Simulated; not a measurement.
Entries from a set of simulations; values are calculated unless marked as measured.

```cif
data_sbpt9
_symmetry_space_group_name_H-M 'P 1'
_symmetry_Int_Tables_number 1
_cell_length_a 3.9200
_cell_length_b 5.5437
_cell_length_c 22.8917
_cell_angle_alpha 90.000
_cell_angle_beta 90.000
_cell_angle_gamma 90.000
_cell_volume 497.47
loop_
_atom_site_label
_atom_site_type_symbol
_atom_site_fract_x
_atom_site_fract_y
_atom_site_fract_z
_atom_site_occupancy
Pt1 Pt 0.00000 0.00000 0.37131 1
Pt2 Pt 0.00000 0.50000 0.37131 1
Pt3 Pt 0.50000 0.25000 0.43186 1
Pt4 Pt 0.50000 0.75000 0.43186 1
Pt5 Pt 0.00000 0.00000 0.48974 1
Pt6 Pt 0.00000 0.50000 0.49340 1
Pt7 Pt 0.50000 0.25139 0.55719 1
Pt8 Pt 0.50000 0.74861 0.55719 1
Pt9 Pt 0.00000 0.00000 0.60746 1
Sb10 Sb 0.00000 0.50000 0.61588 1
_calc_subject 'Simulated STM of Pt(110)-(2x1)-Sb surface alloy'
_calc_method 'plane-wave DFT, PBEsol, built-in PAW; Tersoff-Hamann images (and 1 further level or step)'
_calc_program 'unnamed code'
_calc_settings_of_one_run 'cutoff 420 eV, 16×12×1 k-mesh, Fermi-Dirac occupations, smearing width 0.05 eV, surface Pt(110)-(2x1)-Sb surface alloy, biases (-0.3, -1, -2, 0.3, 1, 2) V, heights (3, 4.5) Å, PAW set soft 2'
_calc_cost '4 runs, 3.4 min in all on 4 threads of Intel Xeon 6975P-C (Granite Rapids), shared host (the runs of this entry)'
_calc_notes 'The program’s warnings: xc potential rough in thin density. The in-plane cell was held at the value typed in, not relaxed. Spin-orbit coupling is left out, which matters for the bands of elements this heavy.'
_calc_work_function '4.51 eV'
_calc_filled_states_sample_bias_minus_0p3_v_setpoint_the_mean_density_at_3_a 'corrugation 0.73 Å, highest over Pt'
_calc_filled_states_sample_bias_minus_0p3_v_setpoint_the_mean_density_at_4p5_a 'corrugation 0.39 Å, highest over Pt'
_calc_filled_states_sample_bias_minus_1_v_setpoint_the_mean_density_at_3_a 'corrugation 0.54 Å, highest over Sb'
_calc_filled_states_sample_bias_minus_1_v_setpoint_the_mean_density_at_4p5_a 'corrugation 0.20 Å, highest over Sb'
_calc_filled_states_sample_bias_minus_2_v_setpoint_the_mean_density_at_3_a 'corrugation 0.53 Å, highest over Sb'
_calc_filled_states_sample_bias_minus_2_v_setpoint_the_mean_density_at_4p5_a 'corrugation 0.20 Å, highest over Sb'
_calc_empty_states_sample_bias_plus_0p3_v_setpoint_the_mean_density_at_3_a 'corrugation 0.77 Å, highest over Pt'
_calc_empty_states_sample_bias_plus_0p3_v_setpoint_the_mean_density_at_4p5_a 'corrugation 0.50 Å, highest over Pt'
_calc_empty_states_sample_bias_plus_1_v_setpoint_the_mean_density_at_3_a 'corrugation 0.50 Å, highest over Sb'
_calc_empty_states_sample_bias_plus_1_v_setpoint_the_mean_density_at_4p5_a 'corrugation 0.23 Å, highest over Pt'
_calc_empty_states_sample_bias_plus_2_v_setpoint_the_mean_density_at_3_a 'corrugation 0.57 Å, highest over Sb'
_calc_empty_states_sample_bias_plus_2_v_setpoint_the_mean_density_at_4p5_a 'corrugation 0.30 Å, highest over Sb'
```

[Logs are printed without paths, hosts, clocks, repeated set-up lines and the standing remarks that a program may print on its own settings, such as how far it seeks lower states.]

[Hosts, paths, dates, database ids (printed as entryN), source tags and the programs' standing remarks are cut or masked in the printed files.]
